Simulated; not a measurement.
# Simulated STM of V(110)-(rectangular two-atom cell)-P, hollow site

Aim: Tersoff-Hamann images and vacuum spectra of V(110)-(rectangular two-atom cell)-P, hollow site.

Calculated with an electronic-structure code; plane-wave DFT, LDA, built-in PAW, in the first sound run; inputs show where later runs differ.

Report form: the programs' logs are mostly left out.

## (1) Set-up

The cell holds 9 atoms: 8 V and 1 P. Its edges and angles: a = 4.271 Å, b = 3.020 Å, c = 25.625 Å, α = 90.0°, β = 90.0°, γ = 90.0°. Vacuum lies along c.

## (2) Relaxing the slab

The structure is relaxed first, because levels and dipoles at a surface follow the positions of the outer atoms.

Input file input.yaml:

```yaml
crystal:
  lattice:
    - [4.2709249584, 0.0, 0.0]
    - [0.0, 3.02, 0.0]
    - [0.0, 0.0, 25.6248922313]
  atoms:
    - { symbol: V, position: [0.0, 0.0, 0.3317087121] }
    - { symbol: V, position: [0.5, 0.5, 0.3317087121] }
    - { symbol: V, position: [0.0, 0.5, 0.4150441837] }
    - { symbol: V, position: [0.5, 0.0, 0.4150441837] }
    - { symbol: V, position: [0.0, 0.0, 0.4983796553] }
    - { symbol: V, position: [0.5, 0.5, 0.4983796553] }
    - { symbol: V, position: [0.0, 0.5, 0.581715127] }
    - { symbol: V, position: [0.5, 0.0, 0.581715127] }
    - { symbol: P, position: [0.84, 0.0, 0.6682912879] }
kpoints:
  mp_grid: { grid: [7, 9, 1] }
hamiltonian:
  xc: lda
scf:
  occupations: { method: fermi_dirac, width: 0.1 }
  convergence: { dr2_threshold: 1.0e-08 }
efield:
  axis: 3
  dipole_correction: true
  ramp_position: 0.97
  ramp_width: 0.06
relax:
  f_tol: 0.015
  max_steps: 90
  constraints: [{ sites: [0, 1, 2, 3] }]
output:
  write_potential: true
  write_density: true
  volumetric_format: npy
```

On the command line:

```console
dft run input.yaml --threads 2 --pin off --max-ram 3072MiB --backend cpu --events-out ev --progress --plain --runs-dir out
```

The job ended after 3.1 min (2 threads of Intel Xeon Platinum 8488C (Sapphire Rapids), shared host; peak memory 0.76 GiB).

This run has no spin polarisation, although V can carry a moment.

The steps of the relaxation:

| step | energy less that of the first step (eV) | largest force component (eV/Å) |
| --- | --- | --- |
| 1 | 0.0000 | 2.9321 |
| 2 | -0.5337 | 2.1294 |
| 3 | -0.8608 | 1.0263 |
| 4 | -1.0900 | 0.5030 |
| 5 | -1.2722 | 0.3668 |
| 6 | -1.4096 | 0.2445 |
| 7 | -1.4749 | 0.1741 |
| 8 | -1.4839 | 0.0413 |
| 9 | -1.4842 | 0.0370 |
| 10 | -1.4843 | 0.0025 |

The run keeps the 2 symmetry operations that it works with, so distortions that break them were not tested.

The atoms that moved most (Å):

| atom | dx | dy | dz | length |
| --- | --- | --- | --- | --- |
| P9 | 0.682 | 0.000 | -1.011 | 1.219 |
| V7 | -0.001 | 0.000 | -0.498 | 0.498 |
| V5 | -0.001 | 0.000 | -0.227 | 0.227 |
| V6 | -0.001 | 0.000 | -0.148 | 0.148 |
| V8 | -0.001 | 0.000 | -0.141 | 0.141 |

This step gave:

```yaml
energy_at_zero_smearing: -23606.5188 eV
work_function_upper_face: 5.557 eV
work_function_lower_face: 5.054 eV
dipole_along_the_normal: -0.03580 e·Å
step_between_the_vacuum_levels: 0.5022 eV
```

The relaxation took 10 steps and lowered the energy by 1.5 eV; the largest force on the free atoms ends at 0.0025 eV/Å.

The work function of the upper face is 5.56 eV.

## (3) Images and spectra

This step: plane-wave DFT, LDA, built-in PAW; Tersoff-Hamann images.

In the Tersoff-Hamann model the current follows the density of the states between the Fermi level and the bias, at the tip's place. That density is a faint tail, so the mesh is dense, empty bands are added and converged tightly, and narrow windows give the spectrum.

Input file input.yaml:

```yaml
crystal:
  lattice:
    - [4.2709249584, 0.0, 0.0]
    - [0.0, 3.02, 0.0]
    - [0.0, 0.0, 25.6248922313]
  atoms:
    - { symbol: V, position: [0.0, 0.0, 0.3317087121] }
    - { symbol: V, position: [0.5, 0.5, 0.3317087121] }
    - { symbol: V, position: [0.0, 0.5, 0.4150441837] }
    - { symbol: V, position: [0.5, 0.0, 0.4150441837] }
    - { symbol: V, position: [-0.0001413132, 0.0, 0.4895273476] }
    - { symbol: V, position: [0.499809014, 0.5, 0.4926170431] }
    - { symbol: V, position: [-0.000221277, 0.5, 0.5622760497] }
    - { symbol: V, position: [0.4997762795, 0.0, 0.5762107076] }
    - { symbol: P, position: [0.9997217003, 0.0, 0.6288524658] }
kpoints:
  mp_grid: { grid: [14, 20, 1] }
hamiltonian:
  xc: lda
scf:
  occupations: { method: fermi_dirac, width: 0.05 }
  convergence: { dr2_threshold: 1.0e-09 }
  n_extra_bands: 20
efield:
  axis: 3
  dipole_correction: true
  ramp_position: 0.97
  ramp_width: 0.06
output:
  band_densities:
    - { e_range: [-0.3, 0] }
    - { e_range: [-1.0, 0] }
    - { e_range: [-2.0, 0] }
    - { e_range: [0, 0.3] }
    - { e_range: [0, 1.0] }
    - { e_range: [0, 2.0] }
    - { e_range: [-2.0, -1.8] }
    - { e_range: [-1.8, -1.6] }
    - { e_range: [-1.6, -1.4] }
    - { e_range: [-1.4, -1.2] }
    - { e_range: [-1.2, -1.0] }
    - { e_range: [-1.0, -0.8] }
    - { e_range: [-0.8, -0.6] }
    - { e_range: [-0.6, -0.4] }
    - { e_range: [-0.4, -0.2] }
    - { e_range: [-0.2, 0.0] }
    - { e_range: [0.0, 0.2] }
    - { e_range: [0.2, 0.4] }
    - { e_range: [0.4, 0.6] }
    - { e_range: [0.6, 0.8] }
    - { e_range: [0.8, 1.0] }
    - { e_range: [1.0, 1.2] }
    - { e_range: [1.2, 1.4] }
    - { e_range: [1.4, 1.6] }
    - { e_range: [1.6, 1.8] }
    - { e_range: [1.8, 2.0] }
  band_residual_tolerance: 0.0001
  dos: { projected: true, e_range: [-5, 4] }
  write_potential: true
  write_density: true
  volumetric_format: npy
```

Elapsed: 2.5 min, on 2 threads; peak memory 2.3 GiB.

Numbers from this step:

```
energy at zero smearing        : -23606.5344 eV
work function, upper face      : 5.573 eV
work function, lower face      : 5.105 eV
dipole along the normal        : -0.03334 e·Å
decay constant at -0.3 V       : 1.269 Å⁻¹
decay constant at -1 V         : 1.309 Å⁻¹
decay constant at -2 V         : 1.364 Å⁻¹
decay constant at +0.3 V       : 1.246 Å⁻¹
decay constant at +1 V         : 1.210 Å⁻¹
decay constant at +2 V         : 1.170 Å⁻¹
step between the vacuum levels : 0.4677 eV
```

Tip height over the top atom over a1 and a2. Constant current at the density 5.210e-05 e/Å^3, sample bias +0.3 V.

Ten even steps from '_' (2.57 Å) to '@' (3.22 Å):
```
@@@@@@@@@@%%%%##**++++==--::::::::::--==++++**##%%%%@@@@@@@@
@@@@@@@@@@%%%%##**++====--::::::::::--====++**##%%%%@@@@@@@@
@@@@@@@@%%%%####**++==----::::..::::----==++**####%%%%@@@@@@
@@@@@@@@%%%%####**++==----::......::----==++**####%%%%@@@@@@
@@@@@@@@%%%%##****++==--::::......::::--==++****##%%%%@@@@@@
@@@@@@%%%%####**++++==--::..........::--==++++**####%%%%@@@@
@@@@%%%%%%####**++==----::....__....::----==++**####%%%%%%@@
%%%%%%%%####****++==--::....______....::--==++****##%%%%%%%%
%%%%%%%%####****++==--::....______....::--==++****####%%%%%%
%%%%%%%%####**++++==--::..__________..::--==++++**####%%%%%%
%%%%%%######**++====--::..__________..::--====++**######%%%%
%%%%%%######**++==----::..__________..::--====++**######%%%%
%%%%%%######**++====--::..__________..::--====++**######%%%%
%%%%%%%%####**++++==--::..__________..::--==++++**####%%%%%%
%%%%%%%%####****++==--::....______....::--==++****####%%%%%%
%%%%%%%%####****++==--::....______....::--==++****##%%%%%%%%
@@@@%%%%%%####**++==----::....__....::----==++**####%%%%%%@@
@@@@@@%%%%####**++++==--::..........::--==++++**####%%%%@@@@
@@@@@@@@%%%%##****++==--::::......::::--==++****##%%%%@@@@@@
@@@@@@@@%%%%####**++==----::......::----==++**####%%%%@@@@@@
@@@@@@@@%%%%####**++==----::::..::::----==++**####%%%%@@@@@@
@@@@@@@@@@%%%%##**++====--::::::::::--====++**##%%%%@@@@@@@@
@@@@@@@@@@%%%%##**++++==--::::::::::--==++++**##%%%%@@@@@@@@
@@@@@@@@@@%%%%##**++++==--::::::::::--==++++**##%%%%@@@@@@@@
```
Columns: a1 from 0 to 0.967; rows upwards: a2 from 0 to 0.958.

Tip height over the top atom over a1 and a2. Constant current at the density 3.583e-07 e/Å^3, sample bias +0.3 V.

Ten even steps from '0' (4.87 Å) to '9' (5.09 Å):
```
999988765432110001123456788999
999988765432110001123456788999
999988765432110001123456788999
999988765432110001123456788999
999987765432110001123456778999
999987765432100000123456778999
999887665432100000123456778899
999887665432100000123456678899
999887655432100000123455678899
999887655332100000123455678899
999887654322100000123345678899
999887654322100000122345678899
999887654322100000123345678899
999887655332100000123455678899
999887655432100000123455678899
999887665432100000123456678899
999887665432100000123456778899
999987765432100000123456778999
999987765432110001123456778999
999988765432110001123456788999
999988765432110001123456788999
999988765432110001123456788999
999988765432110001123456788999
999988765432110001123456788999
```
Columns: a1 from 0 to 0.967; rows upwards: a2 from 0 to 0.958.

Tip height over the top atom over a1 and a2. Constant current at the density 1.128e-06 e/Å^3, sample bias +1 V.

Ten even steps from '_' (4.87 Å) to '@' (5.10 Å):
```
@@@@@@@@%%%%##**++==--::....______....::--==++**##%%%%@@@@@@
@@@@@@@@%%%%##**++==--::....______....::--==++**##%%%%@@@@@@
@@@@@@@@%%%%##**++==--::....______....::--==++**##%%%%@@@@@@
@@@@@@@@%%####**++==--::....______....::--==++**####%%@@@@@@
@@@@@@@@%%####**++==--::....______....::--==++**####%%@@@@@@
@@@@@@%%%%####**++==--::..__________..::--==++**####%%%%@@@@
@@@@@@%%%%##****++==--::..__________..::--==++****##%%%%@@@@
@@@@@@%%%%##**++++==--::..__________..::--==++++**##%%%%@@@@
@@@@@@%%%%##**++==----::..__________..::----==++**##%%%%@@@@
@@@@%%%%%%##**++==--::::..__________..::::--==++**##%%%%%%@@
@@@@%%%%%%##**++==--::....__________..::::--==++**##%%%%%%@@
@@@@%%%%####**++==--::....__________....::--==++**##%%%%%%@@
@@@@%%%%%%##**++==--::....__________..::::--==++**##%%%%%%@@
@@@@%%%%%%##**++==--::::..__________..::::--==++**##%%%%%%@@
@@@@@@%%%%##**++==----::..__________..::----==++**##%%%%@@@@
@@@@@@%%%%##**++++==--::..__________..::--==++++**##%%%%@@@@
@@@@@@%%%%##****++==--::..__________..::--==++****##%%%%@@@@
@@@@@@%%%%####**++==--::..__________..::--==++**####%%%%@@@@
@@@@@@@@%%####**++==--::....______....::--==++**####%%@@@@@@
@@@@@@@@%%####**++==--::....______....::--==++**####%%@@@@@@
@@@@@@@@%%%%##**++==--::....______....::--==++**##%%%%@@@@@@
@@@@@@@@%%%%##**++==--::....______....::--==++**##%%%%@@@@@@
@@@@@@@@%%%%##**++==--::....______....::--==++**##%%%%@@@@@@
@@@@@@@@%%%%##**++==--::....______....::--==++**##%%%%@@@@@@
```
Columns: a1 from 0 to 0.967; rows upwards: a2 from 0 to 0.958.

Tip height over the top atom over a1 and a2. Constant current at the density 1.207e-04 e/Å^3, sample bias -1 V.

Ten even steps from '0' (2.51 Å) to '9' (3.25 Å):
```
999998877654432223445677889999
999998877654332223345677889999
999998876654332223345667889999
999988776554322222345567788999
999888776544322222344567788899
988887766543221112234566778888
888877665443211111234456777888
888777665432211011223456677788
887776655432110001123455667778
777776654332100000123345667777
777766554322100000122345566777
777766554322100000122345566777
777766554322100000122345566777
777776654332100000123345667777
887776655432110001123455667778
888777665432211011223456677788
888877665443211111234456777888
988887766543221112234566778888
999888776544322222344567788899
999988776554322222345567788999
999998876654332223345667889999
999998877654332223345677889999
999998877654432223445677889999
999998877654433233445677889999
```
Columns: a1 from 0 to 0.967; rows upwards: a2 from 0 to 0.958.

Density over a1 and a2. Constant height 5 Å over the top atom, sample bias -1 V.

Ten even steps from '_' (4.65 × 1e-7 e/Å³) to '@' (8.52 × 1e-7 e/Å³):
```
@@@@@@@@%%##**++==----::....______....::----==++**##%%@@@@@@
@@@@@@%%%%##**++==--::::....______....::::--==++**##%%%%@@@@
@@@@@@%%%%##**++==--::::....______....::::--==++**##%%%%@@@@
@@@@@@%%####**++==--::::..__________..::::--==++**####%%@@@@
@@@@%%%%##****++==--::....__________....::--==++**####%%%%@@
%%%%%%%%##**++++==--::....__________....::--==++++**##%%%%%%
%%%%%%####**++==----::....__________....::--====++**####%%%%
%%%%%%####**++==--::::..______________..::----==++**####%%%%
%%%%####****++==--::::..______________..::::--==++****####%%
%%######****++==--::::..______________..::::--==++****######
########**++++==--::....______________....::--==++++**######
########**++++==--::....______________....::--==++++**######
########**++++==--::....______________....::--==++++**######
%%######****++==--::::..______________..::::--==++****######
%%%%####****++==--::::..______________..::::--==++****####%%
%%%%%%####**++==--::::..______________..::----==++**####%%%%
%%%%%%####**++==----::....__________....::--====++**####%%%%
%%%%%%%%##**++++==--::....__________....::--==++++**##%%%%%%
@@@@%%%%##****++==--::....__________....::--==++**####%%%%@@
@@@@@@%%####**++==--::::..__________..::::--==++**####%%@@@@
@@@@@@%%%%##**++==--::::....______....::::--==++**##%%%%@@@@
@@@@@@%%%%##**++==--::::....______....::::--==++**##%%%%@@@@
@@@@@@@@%%##**++==----::....______....::----==++**##%%@@@@@@
@@@@@@@@%%##**++==----::....______....::----==++**##%%@@@@@@
```
Columns: a1 from 0 to 0.967; rows upwards: a2 from 0 to 0.958.

Table of local density of states 4 A over the top atom by energy, zero at the Fermi level; values in e/(Å³ eV):

| energy (eV) | mean over the cell | over P (atom 9) | over V (atom 7) |
| --- | --- | --- | --- |
| -1.90 | 2.0e-6 | 3.7e-6 | 1.4e-6 |
| -1.70 | 2.0e-6 | 3.6e-6 | 2.2e-6 |
| -1.50 | 2.0e-6 | 3.6e-6 | 2.1e-6 |
| -1.30 | 2.2e-6 | 4.1e-6 | 2.0e-6 |
| -1.10 | 2.1e-6 | 3.7e-6 | 2.2e-6 |
| -0.90 | 2.8e-6 | 4.5e-6 | 4.1e-6 |
| -0.70 | 2.6e-6 | 3.7e-6 | 3.1e-6 |
| -0.50 | 4.3e-6 | 6.2e-6 | 5.2e-6 |
| -0.30 | 1.2e-5 | 1.6e-5 | 1.5e-5 |
| -0.10 | 2.2e-5 | 2.8e-5 | 2.7e-5 |
| 0.10 | 1.8e-5 | 2.3e-5 | 2.4e-5 |
| 0.30 | 6.7e-6 | 9.1e-6 | 9.8e-6 |
| 0.50 | 1.3e-5 | 1.7e-5 | 1.7e-5 |
| 0.70 | 1.3e-5 | 1.6e-5 | 1.7e-5 |
| 0.90 | 1.2e-5 | 1.5e-5 | 1.6e-5 |
| 1.10 | 3.9e-6 | 5.0e-6 | 4.5e-6 |
| 1.30 | 1.7e-5 | 2.1e-5 | 2.1e-5 |
| 1.50 | 7.8e-6 | 1.0e-5 | 1.1e-5 |
| 1.70 | 1.6e-5 | 2.0e-5 | 2.0e-5 |
| 1.90 | 1.3e-5 | 1.7e-5 | 1.7e-5 |

States from -0.3 to 0 eV. Table of planar mean of the window's density by height over the top atom:

| height over the top atom (Å) | planar mean of the window's density (e/Å³) |
| --- | --- |
| 1.50 | 0.00271 |
| 1.75 | 0.00153 |
| 2.00 | 8.5e-4 |
| 2.25 | 4.6e-4 |
| 2.50 | 2.5e-4 |
| 2.75 | 1.4e-4 |
| 3.00 | 7.3e-5 |
| 3.25 | 3.9e-5 |
| 3.50 | 2.1e-5 |
| 3.75 | 1.1e-5 |
| 4.00 | 5.8e-6 |
| 4.25 | 3.1e-6 |
| 4.50 | 1.6e-6 |
| 4.75 | 8.6e-7 |
| 5.00 | 4.6e-7 |
| 5.25 | 2.4e-7 |
| 5.50 | 1.3e-7 |
| 5.75 | 6.8e-8 |
| 6.00 | 3.6e-8 |
| 6.25 | 1.9e-8 |
| 6.50 | 1.0e-8 |
| 6.75 | 5.4e-9 |
| 7.00 | 2.9e-9 |
| 7.25 | 1.6e-9 |

Projected DOS per atom over height of the atomic layer and energy from the Fermi level. Layers: V2 V2 V2 V2 P from below.

Ten even steps from '_' (0.04 states/eV) to '@' (3.06 states/eV), each cell a mean:
```
**%%**==__
@@##++++__
**====**__
++::::==__
==....::__
--....--__
++::::==..
++----==::
@@++++**::
##==++==..
**##++--..
--======::
::::----::
==----::::
::====::..
..==--::::
..::::::--
__....::==
______..::
______..--
__________
__________
```
Columns: height of the atomic layer (Å) from 8.5 to 16.1 (not evenly spaced); rows upwards: energy from the Fermi level (eV) from -4.97 to 2.59.

Band density in the ca plane at fractional y = 0.000, with atoms of V and P within 0.2 Å of it.

Values in Å⁻³, 6 rows by 16 columns, each cell a mean:
```
0.07 0.20 0.02 0.01 0.03 0.13 0.02 0.01 0.02 0.04 0.01 0.00 0.00 0.00 0.00 0.00
0.03 0.02 0.01 0.03 0.02 0.02 0.02 0.04 0.02 0.01 0.00 0.00 0.00 0.00 0.00 0.00
0.02 0.02 0.05 0.24 0.04 0.02 0.05 0.36 0.07 0.01 0.00 0.00 0.00 0.00 0.00 0.00
0.02 0.02 0.03 0.16 0.03 0.02 0.04 0.23 0.05 0.01 0.00 0.00 0.00 0.00 0.00 0.00
0.03 0.03 0.01 0.02 0.02 0.03 0.02 0.02 0.02 0.02 0.00 0.00 0.00 0.00 0.00 0.00
0.10 0.32 0.02 0.01 0.04 0.19 0.03 0.01 0.01 0.04 0.01 0.00 0.00 0.00 0.00 0.00
```
Columns run along c (16.0 Å, from fractional 0.29 to 0.91 of the cell), rows up along a (4.3 Å). Atoms in or near the plane, at fractional coordinates: V at (0.33, 0.00), V at (0.42, 0.50), V at (0.49, 0.00), V at (0.58, 0.50), P at (0.63, 0.00).

(Part 1 of 2 ends here.)

[Logs are printed without paths, hosts, clocks, repeated set-up lines and the standing remarks that a program may print on its own settings, such as how far it seeks lower states.]

[Hosts, paths, dates, database ids (printed as entryN), source tags and the programs' standing remarks are cut or masked in the printed files.]
